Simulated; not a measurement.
# 6-layer honeycomb AlN (AA') in a perpendicular field, part 2 of 3

Wanted: the out-of-plane response of the 6-layer honeycomb AlN (AA'). A positive field points along +c.

Plane-wave DFT, PBE-D3(BJ), built-in PAW.

So far. Step 2 (Relaxation): The lattice constant a goes from 3.130 to 3.252 Å.

## (3) Atoms held, field 0, start network

A sawtooth potential applies the field, turning back in the middle of the vacuum. With the dipole correction the typed value is the field outside the slab. The induced dipole is small, so the SCF threshold is tight.

The cell differs from the one that the last finished run ended in (c 63.000 → 28.588 Å).

File input.yaml:

```yaml
crystal:
  lattice:
    - [3.2515734076, 0.0, 0.0]
    - [-1.6257867038, 2.8159451732, 0.0]
    - [0.0, 0.0, 28.5875343478]
  atoms:
    - { symbol: "N", position: [0.6666666667, 0.3333333333, 0.3148225339] }
    - { symbol: Al, position: [0.3333333333, 0.6666666667, 0.3181887414] }
    - { symbol: "N", position: [0.3333333333, 0.6666666667, 0.3901503109] }
    - { symbol: Al, position: [0.6666666667, 0.3333333333, 0.389608214] }
    - { symbol: "N", position: [0.6666666667, 0.3333333333, 0.4632880579] }
    - { symbol: Al, position: [0.3333333333, 0.6666666667, 0.4633916621] }
    - { symbol: "N", position: [0.3333333333, 0.6666666667, 0.5367119421] }
    - { symbol: Al, position: [0.6666666667, 0.3333333333, 0.5366083379] }
    - { symbol: "N", position: [0.6666666667, 0.3333333333, 0.6098496891] }
    - { symbol: Al, position: [0.3333333333, 0.6666666667, 0.610391786] }
    - { symbol: "N", position: [0.3333333333, 0.6666666667, 0.6851774661] }
    - { symbol: Al, position: [0.6666666667, 0.3333333333, 0.6818112586] }
kpoints:
  mp_grid: { grid: [18, 18, 1] }
  band_path:
    path: [[0, 0, 0], [0.5, 0, 0], [0.33333333, 0.33333333, 0], [0, 0, 0]]
    npoints: 16
hamiltonian:
  xc: pbe
  dispersion: d3bj
scf:
  occupations: { method: fermi_dirac, width: 0.02585 }
  convergence: { dr2_threshold: 1.0e-10 }
efield:
  axis: 3
  dipole_correction: true
  ramp_position: 0.97
  ramp_width: 0.06
  amplitude: 0
output:
  dos: { projected: true, e_range: [-6, 5] }
  write_potential: true
  write_density: true
  volumetric_format: npy
  elf: true
```

The run is started by

```sh
$ dft run input.yaml --threads 2 --pin off --max-ram 4096MiB --backend cpu --events-out ev --progress --plain --runs-dir out
```

Numbers of over 12 decimals in the logs are rounded to 6 here.

Log:

```text
[...]
Crystal: 12 atoms, lattice volume = 261.755 Å³
Basis set: ecut = 420 eV, 5195 PW (Γ)
Bands: 36, of which v1, the nominal top of the filled ones, is band 24 counted from 1 (23 counted from 0)
Symmetry: 6 space group operations
k-points: 37 of 324 (time reversal used)
[...]
SCF iter   1: F=—  HF=-5546.195513 eV  |F-HF|=—  |Δ(HF+E_count)|=         —  Δρ=1.86e-3  dr2=1.30e-2  ethr=1.77e-3  p=0.000 e·Å  D=5.68e-14 V/Å  ΔV_dip=-0.00 eV  dr2_dipole=1.37e-7  V_vac-E_F(+/−)=3.12/3.12 eV  ⟨swp⟩=11.8  Hψ=9258  notcnv=0  defer=22
efield: sawtooth ramp at fractional position 0.9700 (set: `efield.ramp_position`, or a place that a band, a saddle search or an elastic batch's reference lends), width 0.0600; the density the first Hamiltonian is built on has a dipole p = 0.000 e·Å; the dipole correction subtracts the counter field D = 5.68e-14 V/Å, which shifts the + side's vacuum level by -0.00 eV against the − side's; the planar-averaged density in the ramp window peaks in size at 8.7e-6 e/Å³
[...]
SCF iter   2: F=—  HF=-5546.193663 eV  |F-HF|=—  |Δ(HF+E_count)|=   1.85e-3  Δρ=7.63e-4  dr2=1.82e-3  ethr=2.70e-5  p=-0.000 e·Å  D=-8.43e-5 V/Å  ΔV_dip=0.00 eV  dr2_dipole=1.51e-7  V_vac-E_F(+/−)=3.28/3.28 eV  ⟨swp⟩=3.1  Hψ=2911  notcnv=0  defer=190
[...]
SCF iter  10: F=-5546.194394 eV  HF=-5546.194394 eV  |F-HF|=1.18e-11  |Δ(HF+E_count)|=  4.27e-11  Δρ=1.04e-7  dr2=2.55e-11  ethr=1.00e-12  p=0.000 e·Å  D=4.18e-8 V/Å  ΔV_dip=-0.00 eV  dr2_dipole=3.34e-14  V_vac-E_F(+/−)=3.48/3.48 eV  ⟨swp⟩=18.5  Hψ=7439  notcnv=0
SCF 1 converged in 10 iterations: F = -5546.194394 eV  dr2 = 2.55e-11
[...]
NSCF: frozen V_eff on 49 k-points
efield: sawtooth ramp at fractional position 0.9700 (kept from the solve that this one continues, or follows in the run), width 0.0600; the density the first Hamiltonian is built on has a dipole p = 0.000 e·Å; the dipole correction subtracts the counter field D = 4.18e-8 V/Å, which shifts the + side's vacuum level by -0.00 eV against the − side's; the planar-averaged density in the ramp window peaks in size at 6.4e-7 e/Å³
[...]
SCF converged after 10 iterations
Free energy (F): -5546.194394 eV
[...]
Internal energy: -5546.194394 eV  (E = F + TS)
E sigma→0 (E₀):  -5546.194394 eV
Fermi energy:    2.753802 eV
Dipole field:    D = -0.000000 V/Å  (p = -0.000000 e·Å, saw-weighted, corrected)
Work function:   Φ+ = 3.4795 eV   Φ− = 3.4794 eV
Levels:          The Fermi level and band energies are counted from a zero that moves with the ramp; work functions are not
[...]
--- Band table (eV; the first three rows and the last of 37) ---
  k-point 0: bands = [... 20 lower, -0.1527, -0.1527, -0.1150, 0.9219, 4.4408, 4.6920, 5.7645, 6.2452, ... 8 higher]
  k-point 1: bands = [... 20 lower, -0.2011, -0.1502, 0.1203, 0.9696, 4.5736, 4.7658, 5.8310, 6.3112, ... 8 higher]
  k-point 2: bands = [... 20 lower, -0.2244, -0.1443, 0.3729, 0.9929, 4.8872, 4.9659, 6.0234, 6.4839, ... 8 higher]
  k-point 36: bands = [... 20 lower, -0.3566, -0.3566, 0.5224, 0.5224, 6.8408, 7.4723, 7.4723, 7.6397, ... 8 higher]
```

Wall time 35 s (2 threads of Arm Neoverse V2, shared host); peak memory 0.66 GiB.

In the SCF lines HF is the Harris–Foulkes energy and dr2 the Hartree energy of the density residual, in eV; the loop may stop once dr2 is under the threshold and the program's other checks hold. Hψ counts applications of the Hamiltonian.

Numbers from this step:

```
gap on the k-mesh                  : 3.443 eV
dipole along the normal            : -2.50e-7 e·Å
gap along the path                 : 3.444 eV
smallest direct gap along the path : 3.519 eV
ionisation energy, upper face      : 5.236 eV
electron affinity, upper face      : 1.793 eV
gap, the smaller of path and mesh  : 3.443 eV
```

Running mean over a fixed 2.5 Å (it still follows the layers) of the planar mean; the ramp of the sawtooth is left out. Electron's electrostatic potential energy less the Fermi level against z:

z (Å), electron's electrostatic potential energy less the Fermi level (eV) and a bar from the least value:
```
      3.5       3.48 ##############################
      4.0       3.48 ##############################
      4.5       3.48 ##############################
      5.0       3.48 ##############################
      5.5       3.47 ##############################
      6.0       3.44 ##############################
      6.5       3.32 ##############################
      7.0       2.83 ############################
      7.5       0.92 #######################
      8.0      -2.09 ###############
      8.5      -4.20 ##########
      9.0      -5.27 #######
      9.5      -6.58 ####
     10.0      -7.84 
     10.5      -7.38 ##
     11.0      -6.38 ####
     11.5      -6.68 ###
     12.0      -7.86 
     12.5      -7.66 #
     13.0      -6.44 ####
     13.5      -6.47 ####
     14.0      -7.70 #
     14.5      -7.85 
     15.0      -6.64 ####
     15.5      -6.31 ####
     16.0      -7.44 #
     16.5      -7.98 
     17.0      -6.89 ###
     17.5      -6.32 ####
     18.0      -7.17 ##
     18.5      -7.88 
     19.0      -6.87 ###
     19.5      -5.44 #######
     20.0      -4.43 #########
     20.5      -2.56 ##############
     21.0       0.42 ######################
     21.5       2.62 ############################
     22.0       3.28 #############################
     22.5       3.43 ##############################
     23.0       3.47 ##############################
     23.5       3.48 ##############################
     24.0       3.48 ##############################
     24.5       3.48 ##############################
     25.0       3.48 ##############################
```

The density of states has structure finer than the step of the table below, so its rows give means over 0.25 eV, whole bins alone (the curve runs from -6 to 3.68 eV). Peaks (eV: height): -5.280: 9.43, -3.790: 11.7, -3.550: 9.74, -3.220: 9.98, -2.990: 10.5, -2.910: 12.3, -2.170: 14.6.

Density of states against energy, zero at the Fermi level of the run, which the smearing sets inside the gap; means over each step:

energy (eV), density of states (states/eV a cell) and a bar:
```
    -5.75        6.7 ########################
    -5.50        5.2 ###################
    -5.25        6.1 ######################
    -5.00        5.3 ###################
    -4.75        6.5 ########################
    -4.50        6.4 #######################
    -4.25        5.2 ###################
    -4.00        5.5 ####################
    -3.75        6.9 #########################
    -3.50        7.4 ###########################
    -3.25        7.5 ###########################
    -3.00        8.2 ##############################
    -2.75        5.1 ###################
    -2.50        6.2 #######################
    -2.25        7.5 ###########################
    -2.00        0.8 ###
    -1.75        0.7 ###
    -1.50        0.0 
    -1.25        0.0 
    -1.00        0.0 
    -0.75        0.0 
    -0.50        0.0 
    -0.25        0.0 
     0.00        0.0 
     0.25        0.0 
     0.50        0.0 
     0.75        0.0 
     1.00        0.0 
     1.25        0.0 
     1.50        0.0 
     1.75        0.1 
     2.00        0.4 ##
     2.25        0.7 ##
     2.50        0.8 ###
     2.75        1.4 #####
     3.00        3.9 ##############
     3.25        3.8 ##############
     3.50        3.9 ##############
```

Projected DOS per atom over height of the atomic layer and energy from the Fermi level. Layers: AlN AlN AlN AlN AlN AlN from below.

Values in states/eV, 22 rows by 6 columns, each cell a mean:
```
0.446 0.215 0.288 0.288 0.215 0.446
0.564 0.155 0.087 0.087 0.155 0.564
0.175 0.037 0.008 0.008 0.037 0.175
0.094 0.031 0.010 0.010 0.031 0.094
0.015 0.007 0.004 0.004 0.007 0.015
0.000 0.000 0.000 0.000 0.000 0.000
0.000 0.000 0.000 0.000 0.000 0.000
0.000 0.000 0.000 0.000 0.000 0.000
0.000 0.000 0.000 0.000 0.000 0.000
0.000 0.000 0.000 0.000 0.000 0.000
0.000 0.000 0.000 0.000 0.000 0.000
0.000 0.000 0.000 0.000 0.000 0.000
0.044 0.059 0.079 0.079 0.059 0.044
0.643 0.433 0.322 0.322 0.433 0.643
0.577 0.399 0.398 0.398 0.399 0.577
0.823 0.537 0.520 0.520 0.537 0.823
0.725 0.442 0.591 0.591 0.442 0.725
0.623 0.334 0.536 0.536 0.334 0.623
0.507 0.466 0.430 0.430 0.466 0.507
0.485 0.493 0.512 0.512 0.493 0.485
0.417 0.506 0.484 0.484 0.506 0.417
0.476 0.529 0.555 0.555 0.529 0.476
```
Columns: height of the atomic layer (Å) from 9.05 to 19.5; rows upwards: energy from the Fermi level (eV) from -5.96 to 3.67.

Electronic bands along the path, in eV, zero at the Fermi level of the run, which the smearing sets inside the gap:

| point | band 21 | band 22 | band 23 | band 24 | band 25 | band 26 | band 27 | band 28 |
| --- | --- | --- | --- | --- | --- | --- | --- | --- |
| Γ | -2.91 | -2.91 | -2.87 | -1.83 | 1.69 | 1.94 | 3.01 | 3.49 |
| halfway | -2.91 | -2.78 | -2.26 | -2.20 | 2.91 | 2.94 | 3.63 | 3.74 |
| M | -3.31 | -3.00 | -2.74 | -2.57 | 2.80 | 2.84 | 3.23 | 3.68 |
| halfway | -3.66 | -2.80 | -2.62 | -2.25 | 3.65 | 3.67 | 4.13 | 4.51 |
| K | -3.11 | -3.11 | -2.23 | -2.23 | 4.09 | 4.72 | 4.72 | 4.89 |
| halfway | -3.27 | -2.54 | -2.38 | -2.16 | 3.23 | 3.25 | 4.14 | 4.15 |
| Γ | -2.91 | -2.91 | -2.87 | -1.83 | 1.69 | 1.94 | 3.01 | 3.49 |

Valence density in the ca plane at fractional y = 0.333, with atoms of N and Al within 0.2 Å of it. It is the smooth field of the valence electrons, not physical close to the nuclei.

Ten steps, logarithmic in the rise over the least value, from '0' (0.0 e/Å³) to '9' (3.5 e/Å³), each cell a mean:
```
00000000000000000013567654444444677644444445
00000000000000000124799864322345799754322356
00000000000000000124799975322246899864222357
00000000000000000024689864333345799754333356
00000000000000000013566644444444566544444445
00000000000000000012344433455433444434455433
00000000000000000012233333455543333334555433
00000000000000000012344433455433444433455433
```
Columns run along c (16.0 Å, from fractional 0.04 to 0.60 of the cell), rows up along a (3.3 Å). Atoms in or near the plane, at fractional coordinates: N at (0.31, 0.67), Al at (0.39, 0.67), N at (0.46, 0.67), Al at (0.54, 0.67).

Electrostatic potential energy in the ca plane at fractional y = 0.333, with atoms of N and Al within 0.2 Å of it. With pseudopotentials it is smooth inside the atoms' cores, unlike the true potential.

Ten even steps from '0' (-33 eV) to '9' (6 eV), each cell a mean:
```
99999999999999999999976888655678867887555688
99999999999999999999710387455468400585465477
99999999999999999999500176477557200275576466
99999999999999999999721487455468511586455577
99999999999999999999977888755688877888655788
99999999999999999999877788888888877888888888
99999999999999999999876688988998766789988988
99999999999999999999887788888888877888888888
```
Columns run along c (16.0 Å, from fractional 0.04 to 0.60 of the cell; values clipped at the 3rd and 97th percentile), rows up along a (3.3 Å). Atoms in or near the plane, at fractional coordinates: N at (0.31, 0.67), Al at (0.39, 0.67), N at (0.46, 0.67), Al at (0.54, 0.67).

ELF in the ca plane at fractional y = 0.333, with atoms of N and Al within 0.2 Å of it. It is the smooth field of the valence electrons, not physical close to the nuclei.

Ten even steps from '0' (0.00) to '9' (0.82), each cell a mean:
```
00000000000000000247999863245324899842354236
00000000000000001358987996100048977984000169
00000000000000001368952897200059934995000289
00000000000000001358997985100137988973000159
00000000000000000246899853355424799742465325
00000000000000000013565422588632355323687522
00000000000000000001222112688741111114788521
00000000000000000023576522588632466423687422
```
Columns run along c (16.0 Å, from fractional 0.04 to 0.60 of the cell), rows up along a (3.3 Å). Atoms in or near the plane, at fractional coordinates: N at (0.31, 0.67), Al at (0.39, 0.67), N at (0.46, 0.67), Al at (0.54, 0.67).

The gap is 3.44 eV, with the valence edge 5.24 eV and the conduction edge 1.79 eV under the upper vacuum level.

## (4) Atoms held, field 0.1 V/Å

input.yaml, as its differences from that of step 3:

```diff
@@ -32,7 +32,6 @@
   dipole_correction: true
-  ramp_position: 0.97
-  ramp_width: 0.06
-  amplitude: 0
+  ramp_position: 0.9585
+  ramp_width: 0.083
+  amplitude: 0.1
 output:
-  dos: { projected: true, e_range: [-6, 5] }
   write_potential: true
@@ -40,2 +39 @@
   volumetric_format: npy
-  elf: true
```

Log:

```text
[...]
Crystal: 12 atoms, lattice volume = 261.755 Å³
Basis set: ecut = 420 eV, 5195 PW (Γ)
Bands: 36, of which v1, the nominal top of the filled ones, is band 24 counted from 1 (23 counted from 0)
Symmetry: 6 space group operations
k-points: 37 of 324 (time reversal used)
[...]
k-point 0: bands = [... 20 lower, -0.1154, -0.0835, -0.0835, 0.9247, 4.3767, 4.7410, 5.6541, 6.0760, ... 8 higher]
  k-point 1: bands = [... 20 lower, -0.2619, -0.0862, 0.1199, 0.9731, 4.4923, 4.8321, 5.7274, 6.1238, ... 8 higher]
  k-point 2: bands = [... 20 lower, -0.2710, -0.0934, 0.3709, 0.9978, 4.7556, 5.0832, 5.9420, 6.2571, ... 8 higher]
  k-point 36: bands = [... 20 lower, -0.3651, -0.3499, 0.4619, 0.5872, 6.8363, 7.3364, 7.6068, 7.6365, ... 8 higher]
[key lines of the parts left out:]
SCF converged after 14 iterations
Free energy (F): -5546.197185 eV
Fermi energy:    2.723756 eV
Dipole field:    D = 0.038594 V/Å  (p = 0.055828 e·Å, saw-weighted, corrected)
```

Run time: 40 s. Hardware: 2 threads; peak memory 0.64 GiB; 80 s of CPU time.

The dipole is 0.0558 e·Å, and the gap 3.374 eV.

## (5) Atoms held, field -0.1 V/Å

input.yaml, as its differences from that of step 4:

```diff
@@ -34,3 +34,3 @@
   ramp_width: 0.083
-  amplitude: 0.1
+  amplitude: -0.1
 output:
```

Log:

```text
[...]
Crystal: 12 atoms, lattice volume = 261.755 Å³
Basis set: ecut = 420 eV, 5195 PW (Γ)
Bands: 36, of which v1, the nominal top of the filled ones, is band 24 counted from 1 (23 counted from 0)
Symmetry: 6 space group operations
k-points: 37 of 324 (time reversal used)
[...]
k-point 0: bands = [... 20 lower, -0.1154, -0.0835, -0.0835, 0.9247, 4.3767, 4.7410, 5.6541, 6.0760, ... 8 higher]
  k-point 1: bands = [... 20 lower, -0.2619, -0.0862, 0.1199, 0.9731, 4.4923, 4.8321, 5.7274, 6.1238, ... 8 higher]
  k-point 2: bands = [... 20 lower, -0.2710, -0.0934, 0.3709, 0.9978, 4.7556, 5.0832, 5.9420, 6.2571, ... 8 higher]
  k-point 36: bands = [... 20 lower, -0.3651, -0.3499, 0.4619, 0.5872, 6.8363, 7.3364, 7.6068, 7.6365, ... 8 higher]
[key lines of the parts left out:]
SCF converged after 14 iterations
Free energy (F): -5546.197185 eV
Fermi energy:    2.723756 eV
Dipole field:    D = -0.038594 V/Å  (p = -0.055828 e·Å, saw-weighted, corrected)
```

The job ended after 38 s (2 threads; peak memory 0.64 GiB; 76 s of CPU time).

The dipole is -0.0558 e·Å, and the gap 3.374 eV.

## (6) Single point, field 0.2 V/Å

input.yaml, as its differences from that of step 5:

```diff
@@ -34,3 +34,3 @@
   ramp_width: 0.083
-  amplitude: -0.1
+  amplitude: 0.2
 output:
```

Log:

```text
[...]
Crystal: 12 atoms, lattice volume = 261.755 Å³
Basis set: ecut = 420 eV, 5195 PW (Γ)
Bands: 36, of which v1, the nominal top of the filled ones, is band 24 counted from 1 (23 counted from 0)
Symmetry: 6 space group operations
k-points: 37 of 324 (time reversal used)
[...]
k-point 0: bands = [... 20 lower, -0.1166, 0.0039, 0.0039, 0.9330, 4.2411, 4.8259, 5.3449, 5.9466, ... 8 higher]
  k-point 1: bands = [... 20 lower, -0.1884, -0.0007, 0.1191, 0.9836, 4.3399, 4.9345, 5.4194, 5.9942, ... 8 higher]
  k-point 2: bands = [... 20 lower, -0.3362, -0.0141, 0.3651, 1.0122, 4.5731, 5.2194, 5.6367, 6.1275, ... 8 higher]
  k-point 36: bands = [... 20 lower, -0.3745, -0.3461, 0.4070, 0.6552, 6.8228, 7.1994, 7.6263, 7.7400, ... 8 higher]
[key lines of the parts left out:]
SCF converged after 14 iterations
Free energy (F): -5546.205560 eV
Fermi energy:    2.662323 eV
Dipole field:    D = 0.077201 V/Å  (p = 0.111675 e·Å, saw-weighted, corrected)
```

Elapsed: 40 s, on 2 threads; peak memory 0.64 GiB.

The dipole is 0.112 e·Å, and the gap 3.225 eV.

(Part 2 of 3 ends here.)

[Logs are printed without paths, hosts, clocks, repeated set-up lines and the standing remarks that a program may print on its own settings, such as how far it seeks lower states.]

[Hosts, paths, dates, database ids (printed as entryN), source tags and the programs' standing remarks are cut or masked in the printed files.]

[Maps of the electrostatic potential energy from the program leave out the sawtooth potential of an applied field or a dipole correction, so their vacuum need not be flat; planar profiles and work functions include it.]
